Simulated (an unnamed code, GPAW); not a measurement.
# Cl/Pd(110): work function by functional and basis

Wanted: work functions and dipole of Cl/Pd(110).

Calculated with GPAW 26.7.0 and the unnamed code; unnamed-code plane waves; slab in vacuum with a dipole correction, relaxation; PAW set soft_1, in the first sound run; inputs show where later runs differ.

This is a report of a sequence of runs, with most program output left out.

**1. The starting structure**

The cell holds 6 atoms: 5 Pd and 1 Cl. Cell: a = 3.890 Å, b = 2.751 Å, c = 23.120 Å, α = 90.0°, β = 90.0°, γ = 90.0°. Vacuum lies along c.

**2. Relaxation**

The atoms are relaxed first, since the surface dipole, and with it the work function, follows the positions of the outer layers. The lowest 3 atoms are held at bulk positions and keep their forces.

The input, input.yaml:

```yaml
crystal:
  lattice:
    - [3.89, 0.0, 0.0]
    - [0.0, 2.7506453788, 0.0]
    - [0.0, 0.0, 23.1200573406]
  atoms:
    - { symbol: Pd, position: [0.0, 0.0, 0.3460199031] }
    - { symbol: Pd, position: [0.5, 0.5, 0.405506031] }
    - { symbol: Pd, position: [0.0, 0.0, 0.464992159] }
    - { symbol: Pd, position: [0.5, 0.5, 0.524478287] }
    - { symbol: Pd, position: [0.0, 0.0, 0.5839644149] }
    - { symbol: Cl, position: [0.5, 0.0, 0.6539800969] }
kpoints:
  mp_grid: { grid: [8, 11, 1] }
hamiltonian:
  xc: pbe
  pseudopotentials: { kind: paw, paw: { folder: soft_1 } }
scf:
  occupations: { method: fermi_dirac, width: 0.1 }
efield:
  axis: 3
  dipole_correction: true
  ramp_width: 0.05
relax:
  f_tol: 0.02
  max_steps: 60
  constraints: [{ sites: [0, 1, 2] }]
output:
  write_potential: true
  write_density: true
  volumetric_format: npy
```

The run is started by

```bash
dft run input.yaml --threads 4 --pin off --max-ram 8192MiB --backend cpu --events-out ev --progress --plain --runs-dir out
```

Run time: 40 s. Hardware: 4 threads of Arm Neoverse V2, shared host; peak memory 0.81 GiB; 2.6 min of CPU time.

This run has no spin polarisation although its electron count is odd.

Relaxation path:

| step | energy less that of the first step (eV) | largest force component (eV/Å) |
| --- | --- | --- |
| 1 | 0.0000 | 0.7792 |
| 2 | -0.0512 | 0.2227 |
| 3 | -0.0594 | 0.0846 |
| 4 | -0.0607 | 0.0036 |
| 5 | -0.0607 | 0.0036 |

The run keeps the 4 symmetry operations that it works with, so distortions that break them were not tested.

The atoms that moved most (Å):

| atom | dx | dy | dz | length |
| --- | --- | --- | --- | --- |
| Pd5 | 0.000 | 0.000 | 0.158 | 0.158 |
| Pd4 | 0.000 | 0.000 | 0.072 | 0.072 |
| Cl6 | 0.000 | 0.000 | 0.033 | 0.033 |

Final coordinates:

```xyz
6
Lattice="3.8900 0.0000 0.0000 0.0000 2.7506 0.0000 0.0000 0.0000 23.1201" Properties=species:S:1:pos:R:3
Pd    0.0000    0.0000    8.0000
Pd    1.9450    1.3753    9.3753
Pd    0.0000    0.0000   10.7506
Pd    1.9450    1.3753   12.1980
Pd    0.0000    0.0000   13.6598
Cl    1.9450    0.0000   15.1534
```

This step gave:

```yaml
free_energy: -35942.9520 eV
smearing_term_ts: 0.3475 eV
symmetry_operations: 4
upper_work_function: 5.753 eV
lower_work_function: 4.892 eV
dipole_along_the_normal: -0.05093 e·Å
dipole_field: -0.03725 V/Å
vacuum_level_above: 8.742 eV
vacuum_level_below: 7.881 eV
```

The electrostatic potential energy of an electron (with the applied field's), less the Fermi level, planar mean oscillates, so the rows of the table below give means over windows of 1.44 Å about each position, cut where the curve ends. Its maxima inside the range that stand out by 2 % of the span (Å: eV): 8.7: -7.02, 10.1: -7.39, 11.4: -6.12, 12.9: -6.02, 14.4: -3.53. Its minima: 8.1: -10.1, 9.4: -10.8, 10.7: -10.6, 12.1: -10.4, 13.6: -10.5, 15.0: -5.50.

The electrostatic potential energy of an electron (with the applied field's), less the Fermi level, planar mean by z; means over each step:

| z (Å) | electrostatic potential energy of an electron (with the applied field's), less the Fermi level, planar mean (eV) |
| --- | --- |
| 0.72 | 4.98 |
| 2.16 | 4.89 |
| 3.60 | 4.89 |
| 5.04 | 4.87 |
| 6.48 | 3.86 |
| 7.92 | -7.00 |
| 9.36 | -8.81 |
| 10.80 | -8.55 |
| 12.24 | -8.24 |
| 13.68 | -7.86 |
| 15.12 | -3.77 |
| 16.56 | 4.85 |
| 18.00 | 5.75 |
| 19.44 | 5.75 |
| 20.88 | 5.75 |
| 22.32 | 5.70 |

The valence density, planar mean oscillates, so the rows of the table below give means over windows of 1.44 Å about each position, cut where the curve ends. Its maxima inside the range that stand out by 2 % of the span (Å: e/Å³): 7.9: 1.63, 9.4: 1.69, 10.7: 1.67, 12.1: 1.66, 13.7: 1.64. Its minima: 8.7: 0.741, 10.1: 0.748, 11.4: 0.655, 12.9: 0.643.

The valence density, planar mean by z; means over each step:

| z (Å) | valence density, planar mean (e/Å³) |
| --- | --- |
| 3.60 | 1.9e-5 |
| 5.04 | 8.0e-4 |
| 6.48 | 0.0482 |
| 7.92 | 1.09 |
| 9.36 | 1.20 |
| 10.80 | 1.18 |
| 12.24 | 1.16 |
| 13.68 | 1.13 |
| 15.12 | 0.423 |
| 16.56 | 0.0534 |
| 18.00 | 4.3e-4 |
| 19.44 | 4.5e-6 |

The relaxation lowered the energy of the cell by 0.0607 eV.

**3. The slab's potential**

The work function is the vacuum plateau of the electrostatic potential less the Fermi level; a dipole layer lets the two faces have plateaus of their own.

This step: GPAW, PAW setups; slab in vacuum (GPAW 26.7.0).

The input, run.py:

```python
import json
import numpy as np
from ase import Atoms
from gpaw import GPAW, PW

slab = Atoms(
    ['Pd', 'Pd', 'Pd', 'Pd', 'Pd', 'Cl'],
    positions=[
        [0.00000, 0.00000, 8.00000],
        [1.94500, 1.37532, 9.37532],
        [0.00000, 0.00000, 10.75065],
        [1.94500, 1.37532, 12.19804],
        [0.00000, 0.00000, 13.65978],
        [1.94500, -0.00000, 15.15342]],
    cell=[[3.89, 0.0, 0.0], [0.0, 2.75065, 0.0], [0.0, 0.0, 23.12006]],
    pbc=[True, True, False])

slab.calc = GPAW(mode=PW(400), xc='PBE', kpts={'size': (8, 11, 1), 'gamma': True},
                 occupations={'name': 'fermi-dirac', 'width': 0.1}, nbands='160%',
                 convergence={'density': 1e-05}, maxiter=200,
                 poissonsolver={'dipolelayer': 'xy'},
                 symmetry={'tolerance': 1e-3}, txt='slab.txt')
result = {}
energy = slab.get_potential_energy()
fermi = slab.calc.get_fermi_level()
v = slab.calc.get_electrostatic_potential().mean((0, 1)) - fermi
n = slab.calc.get_pseudo_density().mean((0, 1))
L = slab.cell[2, 2]
z = np.arange(len(v)) * L / len(v)
low, high = slab.positions[:, 2].min(), slab.positions[:, 2].max()
below, above = np.interp([low - 5.8, high + 5.8], z, v)
slopes = [np.interp(x, z, np.gradient(v, z)) for x in (low - 5.8, high + 5.8)]
eps = np.array([[slab.calc.get_eigenvalues(k, s) for k in range(len(slab.calc.get_ibz_k_points()))]
                for s in range(slab.calc.get_number_of_spins())]) - fermi
top, bottom = eps[eps < 0].max(), eps[eps > 0].min()
dipole = slab.get_dipole_moment()[2]
print(f'energy {energy:.4f} eV, Fermi level {fermi:.4f} eV, dipole {dipole:.5f} e A')
print(f'potential 5.8 A off the faces, from the Fermi level: lower {below:.4f} eV, upper {above:.4f} eV')
print(f'slope of the potential there: lower {slopes[0]:.5f}, upper {slopes[1]:.5f} eV/A')
print(f'nearest levels on the mesh: {top:.4f} and {bottom:.4f} eV')
print('magnetic moment', round(slab.get_magnetic_moment(), 3))
result.update(energy=energy, fermi=fermi, dipole=dipole, below=below, above=above, slopes=slopes, edges=[top, bottom],
              z=z.tolist(), v=v.tolist(), n=n.tolist(), positions=slab.positions.tolist(),
              forces=slab.get_forces(apply_constraint=False).tolist(), moments=slab.get_magnetic_moments().tolist())
json.dump(result, open('result.json', 'w'))
```

The run is started by

```bash
OMP_NUM_THREADS=1 OPENBLAS_NUM_THREADS=1 python run.py
```

Numbers from this step:

* dipole along the normal: -0.05105 e·Å
* levels nearest the Fermi level on the mesh: -0.007304, 0.01165 eV from the Fermi level
* upper work function: 5.752 eV
* lower work function: 4.889 eV

The electrostatic potential energy of an electron (without an applied field's), less the Fermi level, planar mean oscillates, so the rows of the table below give means over windows of 1.44 Å about each position, cut where the curve ends. Its maxima inside the range that stand out by 2 % of the span (Å: eV): 8.7: -5.50, 10.1: -5.86, 11.5: -4.71, 13.0: -4.65, 14.4: -2.68. Its minima: 8.0: -12.6, 9.4: -13.2, 10.7: -13.1, 12.2: -13.0, 13.7: -12.9, 15.1: -14.1.

The electrostatic potential energy of an electron (without an applied field's), less the Fermi level, planar mean by z; means over each step:

| z (Å) | electrostatic potential energy of an electron (without an applied field's), less the Fermi level, planar mean (eV) |
| --- | --- |
| 0.72 | 4.94 |
| 2.16 | 4.89 |
| 3.60 | 4.89 |
| 5.04 | 4.87 |
| 6.48 | 3.90 |
| 7.92 | -7.55 |
| 9.36 | -9.23 |
| 10.80 | -9.02 |
| 12.24 | -8.73 |
| 13.68 | -8.42 |
| 15.12 | -7.00 |
| 16.56 | 4.90 |
| 18.00 | 5.74 |
| 19.44 | 5.75 |
| 20.88 | 5.75 |
| 22.32 | 5.72 |

The pseudo valence density, planar mean oscillates, so the rows of the table below give means over windows of 1.5 Å about each position, cut where the curve ends. Its maxima inside the range that stand out by 2 % of the span (Å: e/Å³): 7.9: 1.67, 9.4: 1.75, 10.7: 1.74, 12.2: 1.75, 13.7: 1.72, 14.8: 0.482. Its minima: 8.8: 0.584, 10.1: 0.551, 11.6: 0.518, 12.8: 0.506, 14.6: 0.438.

The pseudo valence density, planar mean by z; means over each step:

| z (Å) | pseudo valence density, planar mean (e/Å³) |
| --- | --- |
| 3.75 | 3.1e-5 |
| 5.25 | 0.00148 |
| 6.75 | 0.113 |
| 8.25 | 1.03 |
| 9.75 | 1.09 |
| 11.25 | 1.05 |
| 12.75 | 1.03 |
| 14.25 | 0.837 |
| 15.75 | 0.264 |
| 17.25 | 0.00576 |
| 18.75 | 4.1e-5 |

Force by atom:

| atom | x (eV/Å) | y (eV/Å) | z (eV/Å) | size |
| --- | --- | --- | --- | --- |
| Pd1 | 0.000 | 0.000 | 0.067 | 0.067 |
| Pd2 | 0.000 | 0.000 | -0.408 | 0.408 |
| Pd3 | 0.000 | 0.000 | 0.330 | 0.330 |
| Pd4 | 0.000 | 0.000 | -0.003 | 0.003 |
| Pd5 | 0.000 | 0.000 | -0.034 | 0.034 |
| Cl6 | 0.000 | 0.000 | 0.048 | 0.048 |

The potential is flat to 1.1e-4 eV/Å where it is read, so the vacuum is wide enough. The geometry is the other program's minimum; here the largest force on a free atom is 0.048 eV/Å.

**4. OptPBE vdW: xc = "optPBE-vdW"**

The same geometry under optPBE-vdW, to see how far the functional moves the levels against the vacuum (the van der Waals functionals take revPBE setups).

run.py: that of step 3 with these lines changed.

```diff
@@ -17,3 +17,3 @@
 
-slab.calc = GPAW(mode=PW(400), xc='PBE', kpts={'size': (8, 11, 1), 'gamma': True},
+slab.calc = GPAW(mode=PW(400), xc='optPBE-vdW', kpts={'size': (8, 11, 1), 'gamma': True},
                  occupations={'name': 'fermi-dirac', 'width': 0.1}, nbands='160%',
```

This step gave:

* dipole along the normal: -0.05329 e·Å
* levels nearest the Fermi level on the mesh: -0.009633, 0.002695 eV from the Fermi level
* upper work function: 6.001 eV
* lower work function: 5.100 eV

The electrostatic potential energy of an electron (without an applied field's), less the Fermi level, planar mean oscillates, so the rows of the table below give means over windows of 1.44 Å about each position, cut where the curve ends. Its maxima inside the range that stand out by 2 % of the span (Å: eV): 8.7: -5.49, 10.1: -5.84, 11.5: -4.69, 13.0: -4.64, 14.4: -2.64. Its minima: 8.0: -12.5, 9.4: -13.1, 10.7: -13.1, 12.2: -13.0, 13.7: -12.8, 15.1: -14.0.

The electrostatic potential energy of an electron (without an applied field's), less the Fermi level, planar mean by z; means over each step:

| z (Å) | electrostatic potential energy of an electron (without an applied field's), less the Fermi level, planar mean (eV) |
| --- | --- |
| 0.72 | 5.16 |
| 2.16 | 5.10 |
| 3.60 | 5.10 |
| 5.04 | 5.07 |
| 6.48 | 4.04 |
| 7.92 | -7.48 |
| 9.36 | -9.20 |
| 10.80 | -8.99 |
| 12.24 | -8.70 |
| 13.68 | -8.38 |
| 15.12 | -6.91 |
| 16.56 | 5.11 |
| 18.00 | 5.99 |
| 19.44 | 6.00 |
| 20.88 | 6.00 |
| 22.32 | 5.97 |

Pseudo valence density, planar mean against z:

| z (Å) | pseudo valence density, planar mean (e/Å³) |
| --- | --- |
| 0.00 | 0 |
| 0.64 | 0 |
| 1.28 | 0 |
| 1.93 | 0 |
| 2.57 | 2.0e-6 |
| 3.00 | 4.8e-6 |
| 3.64 | 2.0e-5 |
| 4.28 | 9.9e-5 |
| 4.92 | 4.5e-4 |
| 5.57 | 0.00209 |
| 6.21 | 0.0106 |
| 6.85 | 0.0662 |
| 7.49 | 0.505 |
| 8.13 | 1.58 |
| 8.56 | 0.608 |
| 9.21 | 1.52 |
| 9.85 | 0.720 |
| 10.49 | 1.25 |
| 11.13 | 0.891 |
| 11.77 | 0.789 |
| 12.42 | 1.37 |
| 13.06 | 0.525 |
| 13.70 | 1.73 |
| 14.34 | 0.438 |
| 14.77 | 0.482 |
| 15.41 | 0.434 |
| 16.06 | 0.125 |
| 16.70 | 0.0146 |
| 17.34 | 0.00181 |
| 17.98 | 2.5e-4 |
| 18.62 | 3.5e-5 |
| 19.27 | 4.4e-6 |
| 19.91 | 0 |
| 20.34 | 0 |
| 20.98 | 0 |
| 21.62 | 0 |
| 22.26 | 0 |
| 22.91 | 0 |

Force by atom:

| atom | x (eV/Å) | y (eV/Å) | z (eV/Å) | size |
| --- | --- | --- | --- | --- |
| Pd1 | 0.000 | 0.000 | -0.422 | 0.422 |
| Pd2 | 0.000 | 0.000 | -0.487 | 0.487 |
| Pd3 | 0.000 | 0.000 | 0.397 | 0.397 |
| Pd4 | 0.000 | 0.000 | 0.083 | 0.083 |
| Pd5 | 0.000 | 0.000 | 0.052 | 0.052 |
| Cl6 | 0.000 | 0.000 | 0.376 | 0.376 |

The upper face's work function is 6.001 eV, against 5.752 eV in the first plane-wave PBE run at this geometry.

**5. Self-consistent run: xc = "revPBE"**

The same geometry under revPBE, to see how far the functional moves the levels against the vacuum.

run.py: that of step 4 with these lines changed.

```diff
@@ -17,3 +17,3 @@
 
-slab.calc = GPAW(mode=PW(400), xc='optPBE-vdW', kpts={'size': (8, 11, 1), 'gamma': True},
+slab.calc = GPAW(mode=PW(400), xc='revPBE', kpts={'size': (8, 11, 1), 'gamma': True},
                  occupations={'name': 'fermi-dirac', 'width': 0.1}, nbands='160%',
```

Numbers from this step:

```
dipole along the normal                    : -0.05523 e·Å
levels nearest the Fermi level on the mesh : -0.007947, 0.009908 eV from the Fermi level
upper work function                        : 5.660 eV
lower work function                        : 4.725 eV
```

The electrostatic potential energy of an electron (without an applied field's), less the Fermi level, planar mean oscillates, so the rows of the table below give means over windows of 1.44 Å about each position, cut where the curve ends. Its maxima inside the range that stand out by 2 % of the span (Å: eV): 8.7: -5.58, 10.1: -5.94, 11.5: -4.79, 13.0: -4.73, 14.4: -2.75. Its minima: 8.0: -12.6, 9.4: -13.2, 10.7: -13.2, 12.2: -13.1, 13.7: -13.0, 15.1: -14.2.

Electrostatic potential energy of an electron (without an applied field's), less the Fermi level, planar mean against z; means over each step:

| z (Å) | electrostatic potential energy of an electron (without an applied field's), less the Fermi level, planar mean (eV) |
| --- | --- |
| 0.72 | 4.79 |
| 2.16 | 4.73 |
| 3.60 | 4.72 |
| 5.04 | 4.70 |
| 6.48 | 3.75 |
| 7.92 | -7.63 |
| 9.36 | -9.30 |
| 10.80 | -9.09 |
| 12.24 | -8.80 |
| 13.68 | -8.49 |
| 15.12 | -7.07 |
| 16.56 | 4.82 |
| 18.00 | 5.65 |
| 19.44 | 5.66 |
| 20.88 | 5.66 |
| 22.32 | 5.63 |

The upper face's work function is 5.660 eV, against 5.752 eV in the first plane-wave PBE run at this geometry.

**6. Self-consistent run: xc = "RPBE"**

The same geometry under RPBE, to see how far the functional moves the levels against the vacuum.

run.py: that of step 5 with these lines changed.

```diff
@@ -17,3 +17,3 @@
 
-slab.calc = GPAW(mode=PW(400), xc='revPBE', kpts={'size': (8, 11, 1), 'gamma': True},
+slab.calc = GPAW(mode=PW(400), xc='RPBE', kpts={'size': (8, 11, 1), 'gamma': True},
                  occupations={'name': 'fermi-dirac', 'width': 0.1}, nbands='160%',
```

Numbers from this step:

```
dipole along the normal                    : -0.05668 e·Å
levels nearest the Fermi level on the mesh : -0.007927, 0.009134 eV from the Fermi level
upper work function                        : 5.667 eV
lower work function                        : 4.708 eV
```

The upper face's work function is 5.667 eV, against 5.752 eV in the first plane-wave PBE run at this geometry.

**7. Real-space grid: mode = "fd"**

A real-space grid is a second complete basis, so it checks the plane-wave result.

run.py: that of step 6 with these lines changed.

```diff
@@ -3,3 +3,3 @@
 from ase import Atoms
-from gpaw import GPAW, PW
+from gpaw import GPAW
 
@@ -17,3 +17,3 @@
 
-slab.calc = GPAW(mode=PW(400), xc='RPBE', kpts={'size': (8, 11, 1), 'gamma': True},
+slab.calc = GPAW(mode='fd', h=0.18, xc='PBE', kpts={'size': (8, 11, 1), 'gamma': True},
                  occupations={'name': 'fermi-dirac', 'width': 0.1}, nbands='160%',
```

Numbers from this step:

```
dipole along the normal                    : -0.05106 e·Å
levels nearest the Fermi level on the mesh : -0.008652, 0.01005 eV from the Fermi level
upper work function                        : 5.751 eV
lower work function                        : 4.888 eV
```

The upper face's work function is 5.751 eV, against 5.752 eV in the first plane-wave PBE run at this geometry.

[end of part 1 of 2]

[Logs are printed without paths, hosts, clocks, repeated set-up lines and the standing remarks that a program may print on its own settings, such as how far it seeks lower states.]

[Hosts, paths, dates, database ids (printed as entryN), source tags and the programs' standing remarks are cut or masked in the printed files.]
